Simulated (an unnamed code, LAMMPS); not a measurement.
## Finding the fault: liquid dimethyl carbonate at 320 K (168 atoms)

Program: the unnamed code. The cell: 42 C, 42 O and 84 H.

Contents of input.yaml:

```yaml
crystal:
  lattice:
    - [12.50847, 0.0, 0.0]
    - [0.0, 12.50847, 0.0]
    - [0.0, 0.0, 12.50847]
  atoms:
    - { symbol: C, position: [0.8521, 0.48922, 0.30005] }
    - { symbol: O, position: [0.82119, 0.39646, 0.3609] }
    - { symbol: C, position: [0.89393, 0.31961, 0.34392] }
    - { symbol: O, position: [0.97473, 0.32635, 0.28787] }
    - { symbol: O, position: [0.86146, 0.23353, 0.39754] }
    - { symbol: C, position: [0.93632, 0.1436, 0.39976] }
    - { symbol: H, position: [0.86859, 0.4752, 0.2154] }
    - { symbol: H, position: [0.7813, 0.53635, 0.28198] }
    - { symbol: H, position: [0.90449, 0.53905, 0.346] }
    - { symbol: H, position: [0.91257, 0.08378, 0.34182] }
    - { symbol: H, position: [0.02112, 0.16142, 0.38074] }
    - { symbol: H, position: [0.93403, 0.10765, 0.4793] }
    - { symbol: C, position: [0.93316, 0.40266, 0.67486] }
    - { symbol: O, position: [0.0401, 0.36638, 0.7051] }
    - { symbol: C, position: [0.08176, 0.30126, 0.6319] }
    - { symbol: O, position: [0.04431, 0.28895, 0.54344] }
    - { symbol: O, position: [0.18365, 0.26992, 0.65966] }
    - { symbol: C, position: [0.22357, 0.20714, 0.57357] }
    [... 144 atom lines left out ...]
    - { symbol: H, position: [0.43499, 0.2883, 0.39142] }
    - { symbol: H, position: [0.43839, 0.29736, 0.25404] }
    - { symbol: H, position: [0.55388, 0.28542, 0.33069] }
    - { symbol: H, position: [0.51518, 0.6472, 0.11913] }
    - { symbol: H, position: [0.61025, 0.71216, 0.19056] }
    - { symbol: H, position: [0.64001, 0.58838, 0.13697] }
kpoints:
  mp_grid: { grid: [1, 1, 1] }
hamiltonian:
  xc: pbe
  dispersion: d4
scf:
  occupations: { method: fixed }
  NELM: 60
  max_iter: 100
output:
  forces: true
```

Launch:

```bash
> dft run input.yaml --threads 4 --pin off --max-ram 8192MiB --backend cpu --events-out ev --progress --plain --runs-dir out
```

The program printed:

```text
Error: YAML parse error: error: line 182 column 3: unknown field `NELM`, expected one of max_iter, algorithm, n_extra_bands, self_checks, convergence, lower_state_search, omitted_lower_state_checks, lower_solution_reach, mixing, occupations, eigensolver, initial_density, exx
   --> <input>:182:3
    |
180 | scf:
181 |   occupations: { method: fixed }
182 |   NELM: 60
    |   ^ unknown field `NELM`, expected one of max_iter, algorithm, n_extra_bands, self_checks, convergence, lower_state_search, omitted_lower_state_checks, lower_solution_reach, mixing, occupations, eigensolver, initial_density, exx
183 |   max_iter: 100
184 | output:
    |
```

Run time: 0.02 s. Hardware: 4 threads of Arm Neoverse V2, shared host; peak memory 0.022 GiB.

Q: Name the fault and the fix.

A keyword of another program: scf.NELM = 60.

The fix is to take the foreign keyword out.

The program refused it before any cycle.

[Logs are printed without paths, hosts, clocks, repeated set-up lines and the standing remarks that a program may print on its own settings, such as how far it seeks lower states.]

[Hosts, paths, dates, database ids (printed as entryN), source tags and the programs' standing remarks are cut or masked in the printed files.]
